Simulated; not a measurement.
# What other settings do to the phonons of Hf2CF2 monolayer, part 2 of 2

Wanted: the effect of changed and faulty phonon settings on Hf2CF2 monolayer.

DFT PBEsol, scalar-relativistic, plane waves, PAW; PAW set soft_1.

So far, highest frequency on the path or at a solved wavevector (cm⁻¹): step 3 (response at finite wavevector) 694.

## Step 5: Test: Gaussian smearing 0.3 eV

The change under test: Gaussian smearing 0.3 eV. Smearing changes how the states near the Fermi level or the gap screen a displacement. Against the base run the input also has a 2×2×1 q mesh.

This step: DFT PBEsol, scalar-relativistic, plane waves, PAW; PAW set soft_1.

The input, input.yaml:

```yaml
crystal:
  lattice:
    - [3.234635814, 0.0, 0.0]
    - [-1.617317907, 2.801276787, 0.0]
    - [0.0, 0.0, 33.2]
  atoms:
    - { symbol: C, position: [0.0, 0.0, 0.3012048193] }
    - { symbol: Hf, position: [0.3333333333, 0.6666666667, 0.3372488151] }
    - { symbol: Hf, position: [0.6666666667, 0.3333333333, 0.2651608235] }
    - { symbol: F, position: [0.6666666667, 0.3333333333, 0.3773774124] }
    - { symbol: F, position: [0.3333333333, 0.6666666667, 0.2250322262] }
  periodic: [true, true, false]
kpoints:
  mp_grid: { grid: [12, 12, 1] }
hamiltonian:
  xc: pbesol
  pseudopotentials: { kind: paw, paw: { folder: soft_1 }, xc_functional: pbe }
scf:
  occupations: { method: gaussian, width: 0.3 }
output:
  eigenvalues: true
phonons:
  method: dfpt
  qmesh: [2, 2, 1]
  temperatures: { t_max: 1000, t_step: 50 }
  qpath:
    path:
      - [0.0, 0.0, 0.0]
      - [0.5, 0.0, 0.0]
      - [0.33333333, 0.33333333, 0.0]
      - [0.0, 0.0, 0.0]
    npoints: 10
```

Launch:

```bash
> dft run input.yaml --threads 4 --pin off --max-ram 16384MiB --backend cpu --events-out ev --progress --plain --runs-dir out
```

Numbers of over 12 decimals in the logs are rounded to 6 here.

Log:

```text
Warning: crystal.symmetry: narrowed to the stabiliser of the run's FFT grids — unitary ops 12 → 6. A phonons.method: dfpt run fills in the rows of the dynamical matrix that it does not solve by its symmetry operations, which is exact only for operations that map its FFT grids onto themselves: filled in by any other, the frequencies could depend on the order in which like atoms are typed, or, by more than the grids' own error, on where the crystal sits among the grids' points. Excluded: 6 operations. The run can therefore solve more perturbations, solve them on more k-points, or both, and cost more. [rest of the remark cut]
Engine: dft, aarch64-unknown-linux-gnu
Pseudopotentials: kind: paw
Pseudopotential: C, paw, valence charge 4, recommended cutoff 420 eV (normal), soft_1/C.paw
Pseudopotential: Hf, paw, valence charge 26, recommended cutoff 420 eV (normal), soft_1/Hf.paw
Pseudopotential: F, paw, valence charge 7, recommended cutoff 420 eV (normal), soft_1/F.paw
Functional definition: PBEsol
  exchange = pbesol_x
  correlation = pbesol_c
Crystal: 5 atoms, lattice volume = 300.829 Å³
Basis set: ecut = 420 eV, 6003 PW (Γ), exchange–correlation on 48×48×450 points (8 copies of the dense FFT grid, shifted against one another)
Bands: 42, of which v1, the nominal top of the filled ones, is band 35 counted from 1 (34 counted from 0)
Symmetry: 12 space group operations
k-points: 19 of 144 (irreducible under 6 space group operations, time reversal used)
Non-local potential: C, projectors of the file, l = 0: 2, l = 1: 2, l = 2: 1
Non-local potential: Hf, projectors of the file, l = 0: 3, l = 1: 2, l = 2: 2, l = 3: 3
Non-local potential: F, projectors of the file, l = 0: 2, l = 1: 2, l = 2: 1
PAW form: soft (Blöchl's): semilocal exchange-correlation on the pseudo side does not see the compensation charge
PAW frozen core: C, regenerated for the run's functional, and the local potential with it (the file was generated under x = pbe(κ = 0.804, μ = 0.219515), c = pbe(β = 0.066725))
PAW frozen core: Hf, regenerated for the run's functional, and the local potential with it (the file was generated under x = pbe(κ = 0.804, μ = 0.219515), c = pbe(β = 0.066725))
PAW frozen core: F, regenerated for the run's functional, and the local potential with it (the file was generated under x = pbe(κ = 0.804, μ = 0.219515), c = pbe(β = 0.066725))
PAW one-centre angular grid: C, 110 points (default); XC on 64 Gauss nodes
PAW one-centre angular grid: Hf, 590 points (default); XC on 64 Gauss nodes
PAW one-centre angular grid: F, 110 points (default); XC on 64 Gauss nodes
Initial density: superposition of atomic densities (neutral atoms: chi_scale 0, normalization atom)
Initial wavefunctions: pseudopotential atomic-orbital guess
Functional: x = pbesol(κ = 0.804, μ = 0.123457), c = pbesol(β = 0.046)
[...]
SCF iter   3: F=—  HF=-33050.815915 eV  |F-HF|=—  |Δ(HF+E_count)|=    9.68e0  Δρ=8.92e-3  dr2=5.51e-1  ethr=3.10e-3  ⟨swp⟩=5.2  Hψ=2791  notcnv=0  defer=24
SCF iter   4: F=—  HF=-33050.688652 eV  |F-HF|=—  |Δ(HF+E_count)|=   1.27e-1  Δρ=3.01e-3  dr2=2.28e-2  ethr=7.88e-4  ⟨swp⟩=3.6  Hψ=1822  notcnv=0  defer=28
SCF iter   5: F=—  HF=-33050.685644 eV  |F-HF|=—  |Δ(HF+E_count)|=   3.01e-3  Δρ=1.29e-3  dr2=4.45e-3  ethr=3.25e-5  ⟨swp⟩=3.2  Hψ=2024  notcnv=0  defer=27
SCF iter   6: F=—  HF=-33050.684258 eV  |F-HF|=—  |Δ(HF+E_count)|=   1.39e-3  Δρ=3.42e-4  dr2=1.60e-4  ethr=6.36e-6  ⟨swp⟩=3.2  Hψ=1814  notcnv=0  defer=27
SCF iter   7: F=—  HF=-33050.684388 eV  |F-HF|=—  |Δ(HF+E_count)|=   1.30e-4  Δρ=1.37e-4  dr2=7.04e-5  ethr=2.28e-7  ⟨swp⟩=3.4  Hψ=2003  notcnv=0  defer=27
SCF iter   8: F=—  HF=-33050.684418 eV  |F-HF|=—  |Δ(HF+E_count)|=   3.03e-5  Δρ=4.02e-5  dr2=6.13e-6  ethr=1.01e-7  ⟨swp⟩=2.8  Hψ=1460  notcnv=0  defer=27
SCF iter   9: F=—  HF=-33050.684251 eV  |F-HF|=—  |Δ(HF+E_count)|=   1.67e-4  Δρ=1.33e-5  dr2=3.05e-7  ethr=8.76e-9  ⟨swp⟩=3.9  Hψ=2295  notcnv=0  defer=27
SCF iter  10: F=—  HF=-33050.684251 eV  |F-HF|=—  |Δ(HF+E_count)|=   5.12e-7  Δρ=3.75e-6  dr2=2.34e-8  ethr=4.36e-10  ⟨swp⟩=6.2  Hψ=1839  notcnv=0  defer=27
SCF iter  11: F=—  HF=-33050.684251 eV  |F-HF|=—  |Δ(HF+E_count)|=   1.12e-7  Δρ=9.11e-7  dr2=1.65e-9  ethr=3.35e-11  ⟨swp⟩=7.9  Hψ=2415  notcnv=1  defer=27
SCF iter  12: F=—  HF=-33050.684251 eV  |F-HF|=—  |Δ(HF+E_count)|=   4.49e-8  Δρ=2.37e-7  dr2=1.16e-10  ethr=2.35e-12  ⟨swp⟩=6.5  Hψ=2223  notcnv=2  defer=27
SCF iter  13: F=—  HF=-33050.684251 eV  |F-HF|=—  |Δ(HF+E_count)|=   4.46e-9  Δρ=6.92e-8  dr2=1.16e-11  ethr=1.00e-12  ⟨swp⟩=17.1  Hψ=15743  notcnv=2
SCF iter  14: F=-33050.684251 eV  HF=-33050.684251 eV  |F-HF|=1.60e-10  |Δ(HF+E_count)|=  6.55e-11  Δρ=2.17e-8  dr2=9.92e-13  ethr=1.00e-12  ⟨swp⟩=5.5  Hψ=8872  notcnv=0
SCF 1 converged in 14 iterations: F = -33050.684251 eV  dr2 = 9.92e-13
  Residual-converged pass: ⟨swp⟩=8.3  Hψ=1536  notcnv=2  max |occ|·‖R‖ = 7.9e-8 eV (tolerance 1.0e-8 eV)  dr2=9.92e-13  dr2_onsite=1.27e-13  max |Δocc| = 4.7e-14
[...]
phonons: the bands overlap, so this run is a metal and interpolates without the dipole-dipole term. If the crystal is really an insulator or semiconductor, its LO-TO splitting is missing
NSCF: frozen V_eff on 19 k-points
WARN: eigensolver did not converge (k=1): 1 band(s) unlocked after 2 eigensolves, warm-restarted (20 sweeps on the last) at ethr=2.07e-12 eV (storage-precision floor; scheduled 1.00e-12 eV) (lowest unlocked band 41, counted from 0; max residual 4.47e-5 eV among the unlocked bands, 4.47e-5 eV over every band; other slots of this pass that fall short are told together in one closing line; warning suppressed until the next SCF loop or pass starts)
WARN: eigensolver did not converge in 6 slots of this pass, the one above among them; of largest residual over every band (k=4): 1 band(s) unlocked (lowest unlocked band 41, counted from 0; max residual 2.76e-3 eV among the unlocked bands, 2.76e-3 eV over every band); of lowest unlocked band (k=1): band 41
NSCF: frozen V_eff on 43 k-points
DFPT response loops at q = (0, 0, 0) (fractional): preconditioner auto → none (partly filled bands, converged f_vac=0.782); β = 0.50; Broyden in place of MSR1
NSCF: frozen V_eff on 86 k-points
DFPT response loops at q = (0, -0.5, 0) (fractional): mixed as the last ones told, above
```

It took 4.2 min on 4 threads of Arm Neoverse V2, shared host; peak memory 1.9 GiB.

The run was cut off at the time limit after its SCF cycle had converged; no result of it is taken.

The program's message: “Warning: r”

## Step 6: Test: a typed displacement of 0.03 Å

The change under test: a typed displacement of 0.03 Å. A short step drowns in force noise and a long one picks up anharmonic terms. Against the base run the input also has finite displacements, to which this key belongs, in place of linear response, in the unit cell.

input.yaml, the sections that differ from step 5:

```yaml
scf:
  occupations: { method: methfessel_paxton, width: 0.2 }
phonons:
  method: fd
  supercell: [1, 1, 1]
  amplitude: 0.03
# crystal, kpoints, hamiltonian, output: as in step 5
```

Log:

```text
[...]
Crystal: 5 atoms, lattice volume = 300.829 Å³
Basis set: ecut = 420 eV, 6003 PW (Γ), exchange–correlation on 48×48×450 points (8 copies of the dense FFT grid, shifted against one another)
Bands: 42, of which v1, the nominal top of the filled ones, is band 35 counted from 1 (34 counted from 0)
Symmetry: 12 space group operations
k-points: 19 of 144
[...]
SCF iter   1: F=—  HF=-33055.435483 eV  |F-HF|=—  |Δ(HF+E_count)|=         —  Δρ=5.51e-2  dr2=1.78e1  ethr=3.10e-3  ⟨swp⟩=11.2  Hψ=4781  notcnv=0
[...]
SCF iter  12: F=-33050.657549 eV  HF=-33050.657549 eV  |F-HF|=1.22e-8  |Δ(HF+E_count)|=   7.64e-8  S|Δr|=    0.00e0  Δρ=5.49e-7  dr2=6.02e-10  ethr=1.00e-12  ⟨swp⟩=21.9  Hψ=15538  notcnv=2
[...]
SCF 1 converged in 12 iterations: F = -33050.657549 eV  dr2 = 6.02e-10
[...]
Symmetry: 2 space group operations
k-points: 43 of 144 (time reversal used)
[...]
iter 1 solved again at ethr=8.01e-6 eV; its pass at ethr=3.10e-3 eV (dr2=5.61e-3 eV) is discarded
[...]
SCF iter   8: F=-33050.648469 eV  HF=-33050.648469 eV  |F-HF|=5.09e-11  |Δ(HF+E_count)|=   1.12e-8  S|Δr|=    0.00e0  Δρ=8.42e-8  dr2=9.47e-12  ethr=1.00e-12  ⟨swp⟩=33.9  Hψ=29865  notcnv=0
SCF 2 converged in 8 iterations: F = -33050.648469 eV  dr2 = 9.47e-12
[...]
Symmetry: 6 space group operations
k-points: 19 of 144 (time reversal used)
[...]
SCF iter   9: F=-33050.650242 eV  HF=-33050.650242 eV  |F-HF|=4.15e-10  |Δ(HF+E_count)|=   1.38e-8  S|Δr|=    0.00e0  Δρ=6.49e-8  dr2=1.55e-11  ethr=1.00e-12  ⟨swp⟩=37.6  Hψ=11768  notcnv=0
SCF 3 converged in 9 iterations: F = -33050.650242 eV  dr2 = 1.55e-11
[...]
SCF iter   7: F=-33050.650242 eV  HF=-33050.650242 eV  |F-HF|=7.79e-10  |Δ(HF+E_count)|=   2.04e-9  S|Δr|=    0.00e0  Δρ=1.48e-7  dr2=3.29e-11  ethr=1.00e-12  ⟨swp⟩=36.8  Hψ=12345  notcnv=0
SCF 4 converged in 7 iterations: F = -33050.650242 eV  dr2 = 3.29e-11
[...]
SCF iter   9: F=-33050.655037 eV  HF=-33050.655037 eV  |F-HF|=2.18e-10  |Δ(HF+E_count)|=   2.34e-9  S|Δr|=    0.00e0  Δρ=8.23e-8  dr2=1.96e-11  ethr=1.00e-12  ⟨swp⟩=34.3  Hψ=27515  notcnv=0
SCF 5 converged in 9 iterations: F = -33050.655037 eV  dr2 = 1.96e-11
[...]
SCF iter   7: F=-33050.655221 eV  HF=-33050.655221 eV  |F-HF|=2.62e-10  |Δ(HF+E_count)|=  3.35e-10  S|Δr|=    0.00e0  Δρ=5.21e-8  dr2=7.05e-12  ethr=1.00e-12  ⟨swp⟩=8.5  Hψ=10663  notcnv=0
SCF 6 converged in 7 iterations: F = -33050.655221 eV  dr2 = 7.05e-12
[...]
SCF iter   9: F=-33050.650128 eV  HF=-33050.650128 eV  |F-HF|=1.75e-10  |Δ(HF+E_count)|=   3.84e-9  S|Δr|=    0.00e0  Δρ=1.38e-7  dr2=4.85e-11  ethr=1.00e-12  ⟨swp⟩=13.4  Hψ=14227  notcnv=0
SCF 7 converged in 9 iterations: F = -33050.650128 eV  dr2 = 4.85e-11
[...]
SCF iter   7: F=-33050.649849 eV  HF=-33050.649849 eV  |F-HF|=9.46e-11  |Δ(HF+E_count)|=   3.55e-9  S|Δr|=    0.00e0  Δρ=1.23e-7  dr2=4.13e-11  ethr=1.00e-12  ⟨swp⟩=11.5  Hψ=15455  notcnv=0
SCF 8 converged in 7 iterations: F = -33050.649849 eV  dr2 = 4.13e-11
SCF converged after 12 iterations
[...]
Free energy (F): -33050.657549 eV
[...]
Internal energy: -33050.656116 eV  (E = F + TS)
E sigma→0 (E₀):  -33050.657191 eV
Entropy (-TS):   -0.001433 eV (-0.287 meV/atom)
Fermi energy:    -3.655013 eV
[...]
--- Forces (eV/Å), atoms counted from 1 ---
  atom   1  C      0.00000000     0.00000000     0.00000000
  atom   2  Hf     0.00000000     0.00000000     0.00050858
  atom   3  Hf     0.00000000    -0.00000000    -0.00050858
  atom   4  F      0.00000000    -0.00000000    -0.00060362
  atom   5  F      0.00000000     0.00000000     0.00060362
  max |Σ_I F_I| component: 9.25e-18 eV/Å
--- Band table (eV; the first three rows and the last of 19) ---
  k-point 0: bands = [... 31 lower, -8.5535, -7.0203, -7.0203, -3.3861, -3.3861, -3.0536, -2.1671, -2.0072, ... 3 higher]
  k-point 1: bands = [... 31 lower, -8.4752, -7.2726, -7.0411, -3.7161, -3.2153, -2.9966, -1.9433, -1.8821, ... 3 higher]
  k-point 2: bands = [... 31 lower, -8.2971, -7.7897, -7.0781, -4.3591, -2.8198, -2.7259, -1.7744, -1.5793, ... 3 higher]
  k-point 18: bands = [... 31 lower, -8.4537, -8.4537, -7.4314, -3.1849, -2.3153, -2.3153, -0.6455, 0.0189, ... 3 higher]
  ° read free of the cell's end (the report's vacuum.weakly_bound_levels)
--- Phonons: 7 displaced members + reference (amplitude 0.03 Å, Σ member SCF iterations 56) ---
  symmetry images taken by strict's conditions (phonons.symmetry_images: auto; settled by no image being taken that strict refuses)
  ASR residual: 2.331e-2 → 0.000e0 eV/Å²; symmetrization residual: 1.160e-2 eV/Å²
  largest component of a force at the reference: 6.0e-4 eV/Å
  ASR residual per site (eV/Å²): 2.33e-2 1.06e-2 1.06e-2 1.14e-3 1.14e-3
[...]
zero-point energy: 0.274109 eV/cell   skipped modes (ω ≤ 0): 3   left out of the sums: 4.13e-4 of the cell's modes: C_V's classical limit lies that fraction below 3 k_B per atom; for a crystal, a wire or a layer, F and S can be off by more, and a phonons.interpolated_qmesh denser along its periods is the remedy for the sampling
```

Wall time 91 s (4 threads); peak memory 0.92 GiB; 5.9 min of CPU time.

Numbers from this step:

```yaml
sum_rule_residual_before_enforcement: 0.02331 eV/Å²
highest_optical_mode_at_the_zone_centre_no_lo_to_term: 686.5 cm⁻¹
lowest_optical_zone_centre_mode: 133.7 cm⁻¹
```

Patterns of degenerate modes are one choice out of their space. The modes at Γ (shares of kinetic energy by element, %):

```csv
mode,frequency (cm⁻¹),symmetry,C %,Hf %,F %
1,0.0,acoustic,3,88,9
2,0.0,acoustic,3,88,9
3,0.0,acoustic,3,88,9
4,133.7,Eg,0,95,5
5,133.7,Eg,0,95,5
6,188.7,A1g,0,87,13
7,210.9,Eg,0,5,95
8,210.9,Eg,0,5,95
9,223.8,Eu,0,9,91
10,223.8,Eu,0,9,91
11,396.3,A2u,1,9,90
12,396.6,A1g,0,13,87
13,617.6,A2u,96,4,0
14,686.5,Eu,97,3,0
15,686.5,Eu,97,3,0
```

With finite displacements and a typed displacement of 0.03 Å in place of linear response, the modes at Γ move by up to 0.6 cm⁻¹.

## Step 7: Summary of results

```json
{
 "highest optical mode at the zone centre (no LO-TO term), base": "686 cm⁻¹",
 "lowest optical zone-centre mode, base": "134 cm⁻¹",
 "highest optical mode at the zone centre (no LO-TO term), a typed displacement of 0.03 Å": "687 cm⁻¹",
 "lowest optical zone-centre mode, a typed displacement of 0.03 Å": "134 cm⁻¹"
}
```

With finite displacements in a 5×5×3 supercell the run was refused at the start: a supercell that doesn't divide the k mesh. With Gaussian smearing 0.3 eV the run was stopped at its time limit after 254 s, which says nothing on the setting. With finite displacements and a typed displacement of 0.03 Å in place of linear response, the modes at Γ move by up to 0.6 cm⁻¹. With no gap, or one that is small against the smearing, the frequencies hang on the k mesh and the smearing, most of all near Kohn anomalies. In a sheet or slab the interpolated bending branch near Γ is rough, since the rotational sum rule isn't imposed. Spin-orbit coupling is left out, which can matter for the heavy elements here. The PAW files were made for PBE and serve the other functionals too. A phonon run warned that its eigensolver left some bands unconverged in a pass. The starting cell was built on a prototype and not taken from a measurement. These are harmonic frequencies at zero temperature: anharmonic shifts, linewidths and thermal expansion are left out.

[Logs are printed without paths, hosts, clocks, repeated set-up lines and the standing remarks that a program may print on its own settings, such as how far it seeks lower states.]

[Hosts, paths, dates, database ids (printed as entryN), source tags and the programs' standing remarks are cut or masked in the printed files.]
